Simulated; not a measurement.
# Pd(100) / 5.0 Å / 7 layers Pt(100) / 4.5 Å / Pd(100): current against voltage, part 2 of 2

Wanted: I(V), the biased transmission and the potential profile of Pd(100) / 5.0 Å / 7 layers Pt(100) / 4.5 Å / Pd(100).

unnamed code; plane-wave DFT, PBE, PAW files; density and current solved under bias between two reservoirs (Landauer), atoms on ideal sites; PAW set soft_1.

So far. Step 2 (With a voltage probe of 50 meV): The biased cycles converged, and the potential of a lead differs from one period to the next by at most 46 meV, within some hundredths of an eV as wanted.

## (3) Coherent transport alone

The probe is taken away, which leaves coherent transport: elastic scattering and the film's resonances stay, the loss of phase and energy in the film goes, and states bound in the film are filled by rule, by the side they lie on.

input.yaml

```yaml
crystal:
  lattice:
    - [2.7505039575, 0.0, 0.0]
    - [0.0, 2.7505039575, 0.0]
    - [0.0, 0.0, 82.1373757705]
  atoms:
    - { symbol: Pd, position: [0.0, 0.0, 0.0852230782] }
    - { symbol: Pd, position: [0.5, 0.5, 0.1089017018] }
    - { symbol: Pd, position: [0.0, 0.0, 0.1325803253] }
    - { symbol: Pd, position: [0.5, 0.5, 0.1562589489] }
    - { symbol: Pd, position: [0.0, 0.0, 0.1799375724] }
    - { symbol: Pd, position: [0.5, 0.5, 0.203616196] }
    - { symbol: Pd, position: [0.0, 0.0, 0.2272948195] }
    - { symbol: Pd, position: [0.5, 0.5, 0.250973443] }
    - { symbol: Pd, position: [0.0, 0.0, 0.2746520666] }
    - { symbol: Pd, position: [0.5, 0.5, 0.2983306901] }
    - { symbol: Pd, position: [0.0, 0.0, 0.3220093137] }
    - { symbol: Pd, position: [0.5, 0.5, 0.3456879372] }
    - { symbol: Pd, position: [0.0, 0.0, 0.3693665608] }
    - { symbol: Pt, position: [0.5, 0.5, 0.4302401881] }
    - { symbol: Pt, position: [0.0, 0.0, 0.4545080192] }
    - { symbol: Pt, position: [0.5, 0.5, 0.4787758503] }
    - { symbol: Pt, position: [0.0, 0.0, 0.5030436814] }
    - { symbol: Pt, position: [0.5, 0.5, 0.5273115125] }
    - { symbol: Pt, position: [0.0, 0.0, 0.5515793436] }
    - { symbol: Pt, position: [0.5, 0.5, 0.5758471746] }
    - { symbol: Pd, position: [0.0, 0.0, 0.6306334392] }
    - { symbol: Pd, position: [0.5, 0.5, 0.6543120628] }
    - { symbol: Pd, position: [0.0, 0.0, 0.6779906863] }
    - { symbol: Pd, position: [0.5, 0.5, 0.7016693099] }
    - { symbol: Pd, position: [0.0, 0.0, 0.7253479334] }
    - { symbol: Pd, position: [0.5, 0.5, 0.749026557] }
    - { symbol: Pd, position: [0.0, 0.0, 0.7727051805] }
    - { symbol: Pd, position: [0.5, 0.5, 0.796383804] }
    - { symbol: Pd, position: [0.0, 0.0, 0.8200624276] }
    - { symbol: Pd, position: [0.5, 0.5, 0.8437410511] }
    - { symbol: Pd, position: [0.0, 0.0, 0.8674196747] }
    - { symbol: Pd, position: [0.5, 0.5, 0.8910982982] }
    - { symbol: Pd, position: [0.0, 0.0, 0.9147769218] }
kpoints:
  mp_grid: { grid: [7, 7, 1] }
hamiltonian:
  xc: pbe
  pseudopotentials: { kind: paw, paw: { folder: soft_1 } }
scf:
  occupations: { method: fermi_dirac, width: 0.1 }
  max_iter: 80
output:
  current_voltage:
    leads: [[5, 7], [25, 27]]
    bias: [0.5]
    kmesh: [14, 14]
    de: 0.036
    electrode_ends: [12, 20]
  write_potential: true
  write_density: true
  volumetric_format: npy
```

The run is started by

```sh
> dft run input.yaml --threads 4 --pin off --max-ram 15360MiB --backend cpu --events-out ev --progress --plain --runs-dir out
```

Numbers of over 12 decimals in the logs are rounded to 6 here.

Output:

```text
[...]
Crystal: 33 atoms, lattice volume = 621.392 Å³
Basis set: ecut = 420 eV, 12375 PW (Γ)
Bands: 357, of which v1, the nominal top of the filled ones, is band 297 counted from 1 (296 counted from 0)
Symmetry: 8 space group operations
[...]
k-points: 10 of 49
[...]
SCF iter   1: F=—  HF=-269003.074949 eV  |F-HF|=—  |Δ(HF+E_count)|=         —  Δρ=1.57e-1  dr2=6.23e3  ethr=3.10e-3  ⟨swp⟩=6.0  Hψ=12976  notcnv=0  defer=74
[...]
SCF iter  18: F=-268964.927425 eV  HF=-268964.927425 eV  |F-HF|=2.59e-8  |Δ(HF+E_count)|=   1.51e-9  Δρ=1.10e-6  dr2=2.81e-8  ethr=1.68e-11  ⟨swp⟩=12.1  Hψ=12618  notcnv=0
SCF 1 converged in 18 iterations: F = -268964.927425 eV  dr2 = 2.81e-8
[...]
bias +0 V, iteration  1: dr2 5.84e-1 eV, mean Fermi level 15.0104 eV
bias +0 V, iteration  2: dr2 1.75e-2 eV, mean Fermi level 15.0065 eV
bias +0 V, iteration  3: dr2 1.21e-2 eV, mean Fermi level 15.0125 eV
bias +0 V, iteration  4: dr2 1.98e-3 eV, mean Fermi level 15.0094 eV
bias +0 V, iteration  5: dr2 1.59e-4 eV, mean Fermi level 15.0100 eV
bias +0 V, iteration  6: dr2 5.85e-5 eV, mean Fermi level 15.0101 eV
bias +0 V, iteration  7: dr2 2.51e-5 eV, mean Fermi level 15.0100 eV
bias +0 V, iteration  8: dr2 1.39e-6 eV, mean Fermi level 15.0099 eV
bias +0 V, iteration  9: dr2 7.21e-7 eV, mean Fermi level 15.0100 eV
bias +0 V, iteration 10: dr2 5.50e-8 eV, mean Fermi level 15.0100 eV
bias +0.5 V, iteration  1: dr2 3.27e3 eV, mean Fermi level 15.1203 eV
bias +0.5 V, iteration  2: dr2 1.25e3 eV, mean Fermi level 15.0525 eV
bias +0.5 V, iteration  3: dr2 3.05e1 eV, mean Fermi level 15.0562 eV
bias +0.5 V, iteration  4: dr2 2.11e1 eV, mean Fermi level 15.0506 eV
bias +0.5 V, iteration  5: dr2 5.09e-1 eV, mean Fermi level 15.0493 eV
bias +0.5 V, iteration  6: dr2 3.27e-1 eV, mean Fermi level 15.0486 eV
bias +0.5 V, iteration  7: dr2 2.04e-1 eV, mean Fermi level 15.0486 eV
bias +0.5 V, iteration  8: dr2 2.17e-2 eV, mean Fermi level 15.0488 eV
bias +0.5 V, iteration  9: dr2 2.42e-3 eV, mean Fermi level 15.0489 eV
bias +0.5 V, iteration 10: dr2 9.97e-4 eV, mean Fermi level 15.0495 eV
bias +0.5 V, iteration 11: dr2 3.45e-4 eV, mean Fermi level 15.0493 eV
bias +0.5 V, iteration 12: dr2 8.36e-6 eV, mean Fermi level 15.0493 eV
bias +0.5 V, iteration 13: dr2 9.80e-7 eV, mean Fermi level 15.0493 eV
bias +0.5 V, iteration 14: dr2 4.66e-7 eV, mean Fermi level 15.0493 eV
bias +0.5 V, iteration 15: dr2 1.14e-7 eV, mean Fermi level 15.0493 eV
bias +0.5 V, iteration 16: dr2 2.56e-8 eV, mean Fermi level 15.0493 eV
transmission: 249 of 2484 steps passed
transmission: 497 of 2484 steps passed
[...]
transmission: 2484 of 2484 steps passed
[...]
SCF converged after 18 iterations
Free energy (F): -268964.927425 eV
[...]
Internal energy: -268962.856432 eV  (E = F + TS)
E sigma→0 (E₀):  -268963.891928 eV
Entropy (-TS):   -2.070993 eV (-62.757 meV/atom)
Fermi energy:    15.006542 eV
[...]
--- Band table (eV; the first three rows and the last of 10) ---
  k-point 0: bands = [... 293 lower, 14.6641, 14.7814, 14.7815, 14.7887, 14.8702, 14.8703, 14.9208, 14.9208, ... 56 higher]
  k-point 1: bands = [... 293 lower, 14.4457, 14.6039, 14.6042, 14.6049, 14.6689, 14.6797, 14.6801, 14.7707, ... 56 higher]
  k-point 2: bands = [... 293 lower, 14.5963, 14.6008, 14.7405, 14.7407, 14.7923, 14.7926, 14.8066, 14.8713, ... 56 higher]
  k-point 9: bands = [... 293 lower, 15.3587, 15.3593, 15.6707, 15.7161, 16.4821, 17.4480, 17.4481, 17.9549, ... 56 higher]
--- Current–voltage curve ---
[...]
electrodes : end at 30.34 and 51.80 Å
  density    : 397 bands, filled at a thermal energy of 1.000e-1 eV; current at 300 K
[...]
At 0 V the conductance is 2.4340e-6 S, 3.2173e13 S/m².
  At 0.5 V, more electrons lie in bound states, which couple to no lead and are filled by their side, than have moved since 0 V: before a thin film that holds them the field can be low. See output.current_voltage.electrode_ends.
```

Elapsed: 18 min, on 4 threads of Arm Neoverse V1, shared host; peak memory 5.4 GiB.

Numbers from this step:

```
conductance at 0 V                        : 3.22e13 S/m²
conductance at 0 V per cell               : 0.03141 G₀
current at 0.5 V                          : 1.46e-6 A
voltage drop at 0.5 V                     : 0.4973 V
I/V at the lowest positive bias, per cell : 0.03777 G₀
```

Cell area 7.565 Å². The current through one cell, I by bias:

```csv
bias (V),"current through one cell, I (μA)"
0.000,0
0.500,1.46
```

Curves for up to five of the biases; the window between the two Fermi levels is ±V/2. The transmission per spin, zone mean by energy, zero at the mean Fermi level; read off at these points:

```csv
energy (eV),0 V,0.5 V
-0.540,-,0.0324
-0.504,-,0.0671
-0.468,-,0.0729
-0.432,-,0.100
-0.396,-,0.0275
-0.360,-,0.0196
-0.324,-,0.0336
-0.288,0.0501,0.0815
-0.252,0.0581,0.0422
-0.216,0.0336,0.0403
-0.180,0.0209,0.0207
-0.144,0.0447,0.0201
-0.108,0.0433,0.0155
-0.072,0.0648,0.0229
-0.036,0.0335,0.0446
0.000,0.0514,0.0367
0.036,0.0197,0.0621
0.072,0.0147,0.0701
0.108,0.0172,0.0899
0.144,0.0328,0.0332
0.180,0.0356,0.0201
0.216,0.0434,0.0158
0.252,0.0958,0.0226
0.288,0.0651,0.0123
0.324,-,0.0125
0.360,-,0.0145
0.396,-,0.0191
0.432,-,0.0278
0.468,-,0.0429
0.504,-,0.0868
0.540,-,0.0524
```

Open channels of the leads at 0 V, zone mean against energy, zero at the Fermi level:

```csv
energy (eV),channels left,channels right
-0.288,2.24,2.24
-0.252,2.27,2.27
-0.216,2.51,2.51
-0.180,2.41,2.41
-0.144,2.37,2.37
-0.108,2.24,2.24
-0.072,2.09,2.09
-0.036,1.80,1.80
0.000,1.47,1.47
0.036,1.19,1.19
0.072,1.07,1.07
0.108,1.03,1.03
0.144,1.05,1.05
0.180,1.05,1.05
0.216,0.781,0.781
0.252,0.781,0.781
0.288,0.658,0.658
```

Table of Hartree potential energy less that at 0 V, planar mean, 0.5 V by z:

z (Å), Hartree potential energy less that at 0 V, planar mean, 0.5 V (eV) and a bar from the least value:
```
        0      0.040 ###############
        2      0.132 #####################
        4      0.223 ##########################
        6      0.289 ##############################
        8      0.289 ##############################
       10      0.289 ##############################
       12      0.289 ##############################
       14      0.289 ##############################
       16      0.288 ##############################
       18      0.288 ##############################
       20      0.287 ##############################
       22      0.288 ##############################
       24      0.288 ##############################
       26      0.289 ##############################
       28      0.288 ##############################
       30      0.285 ##############################
       32      0.216 ##########################
       34     -0.089 #######
       36     -0.156 ###
       38     -0.164 ###
       40     -0.163 ###
       42     -0.161 ###
       44     -0.166 ###
       46     -0.170 ##
       48     -0.155 ###
       50     -0.181 ##
       52     -0.209 
       54     -0.210 
       56     -0.210 
       58     -0.210 
       60     -0.209 
       62     -0.210 
       64     -0.210 
       66     -0.210 
       68     -0.210 
       70     -0.210 
       72     -0.211 
       74     -0.211 
       76     -0.211 
       78     -0.149 ####
       80     -0.058 #########
```

The conductance at 0 V is 3.2e13 S/m², 5.6 % under the 3.4e13 S/m² of the last finished run.

## (4) Results

```
conductance at 0 V, with the probe       : 3.4e13 S/m²
current density at 0.5 V, with the probe : 2.06e13 A/m²
voltage drop at 0.5 V, with the probe    : 0.496 V
```

**Reading.** With the voltage probe the junction passes 2.1e13 A/m² at 0.5 V and has a conductance of 3.4e13 S/m² at 0 V. With 0.033 G0 per surface cell the junction is in the tunnelling regime. 99.2 % of the bias falls between the cuts in the two leads at 0.5 V, the rest at the reservoirs. On every other k-point the current with the probe differs by up to 45 % (at 0.5 V), so the mesh isn't converged. On every other k-point the current without the probe differs by up to 67 % (at 0.5 V), so these currents give the order of magnitude alone. With the voltage probe the current at 0.5 V is 1.07 times that of coherent transport alone, a difference no larger than the currents' own change on the half mesh. Spin-orbit coupling is left out, which matters for Pt. Pt(100) is compressed by 0.82 % in plane to fit Pd(100), at its own atomic volume.

[Logs are printed without paths, hosts, clocks, repeated set-up lines and the standing remarks that a program may print on its own settings, such as how far it seeks lower states.]

[Hosts, paths, dates, database ids (printed as entryN), source tags and the programs' standing remarks are cut or masked in the printed files.]
